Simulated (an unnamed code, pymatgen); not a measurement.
# From a powder pattern to the unit cell

The list is the powder pattern of one crystalline phase, taken with neutrons of λ = 1.594 Å. Its formula is SrHf3. Its calculated density is 10.07 g/cm³.

Simulated with pymatgen: kinematic powder neutron diffraction, constant wavelength, bound coherent scattering lengths of natural elements, Lorentz factor 1/(sin² θ cos θ), nuclear scattering alone; no thermal factor. Listed are lines of intensity 2 or more between 0° and 95°.

```csv
2θ (°),d (Å),I
34.282,2.7042,100.0
39.439,2.3621,38.7
40.493,2.3030,18.5
57.002,1.6702,20.7
57.806,1.6490,40.6
68.230,1.4210,63.8
69.682,1.3951,31.0
72.237,1.3521,29.6
84.882,1.1810,12.3
87.597,1.1515,6.0
94.848,1.0823,22.6
```

Q: What are the crystal system, the lattice parameters and the possible space groups?

The lines index on tetragonal axes, where 1/d² = (h² + k²)/a² + l²/c². Least squares over the listed lines gives 1/a² = 0.044807 and 1/c² = 0.011783 Å⁻².

```
2θ (°)  1/d² obs  hkl  1/d² calc
34.282   0.13675  112    0.13675
39.439   0.17923  200    0.17923
40.493   0.18853  004    0.18854
57.002   0.35846  220    0.35846
57.806   0.36776  204    0.36776
68.230   0.49521  312    0.49521
69.682   0.51382  116    0.51382
72.237   0.54700  224    0.54699
84.882   0.71692  400    0.71692
87.597   0.75414  008    0.75414
94.848   0.85367  332    0.85367
```

Cell: a = 4.7242 Å, c = 9.2122 Å; volume 205.6 Å³.

A caution: the listed lines alone also index on a primitive cell 4 times smaller. The lines that need the cell above are too weak to be listed or lie outside the range, so it follows only from the chemistry or from better data.

In the true cell: All indices obey h+k+l=2n, so the lattice is body-centred (I). The space group sets no further condition on zones or rows. Absences alone leave I4, I-4, I4/m, I422, I4mm, I-4m2, I-42m and I4/mmm; intensities must choose among them. The listed lines don't settle it: they also obey conditions that the true group lacks (for one, 0kl: l=2n; hk0: k=2n; hhl: 2h+l=4n), since the lines that break them are weak, overlapped or out of range. Groups such as I4_1/acd, I4_1cd, I4_1/amd, I4_1md, I-42d, I4cm, I-4c2 and I4/mcm, each with conditions of its own, can't be excluded from this list.

Z = ρV/(1.6605 M) = 10.07 × 205.6/(1.6605 × 623.09) = 2.00, so Z = 2.

The pattern was computed from this structure, SrHf3, I4/mmm (no. 139):

```csv
site,atom,x,y,z
2b,Hf,1/2,1/2,0
4d,Hf,1/2,0,1/4
2a,Sr,0,0,0
```

A made-up structure: cell and coordinates come from a PBE relaxation of a made-up starting structure.

Run times and hardware (SrHf3), all on 4 threads of Arm Neoverse V1, shared host:

| program | run | level | atoms | k-mesh | cutoff | wall time |
| --- | --- | --- | --- | --- | --- | --- |
| pymatgen | neutron powder pattern | – | – | – | – | 1.6 s |
| unnamed code | cell relaxation | PBE | 4 | 8×8×8 | 420 eV | 30 s |

[Logs are printed without paths, hosts, clocks, repeated set-up lines and the standing remarks that a program may print on its own settings, such as how far it seeks lower states.]

[A formula made up here can match a known compound.]
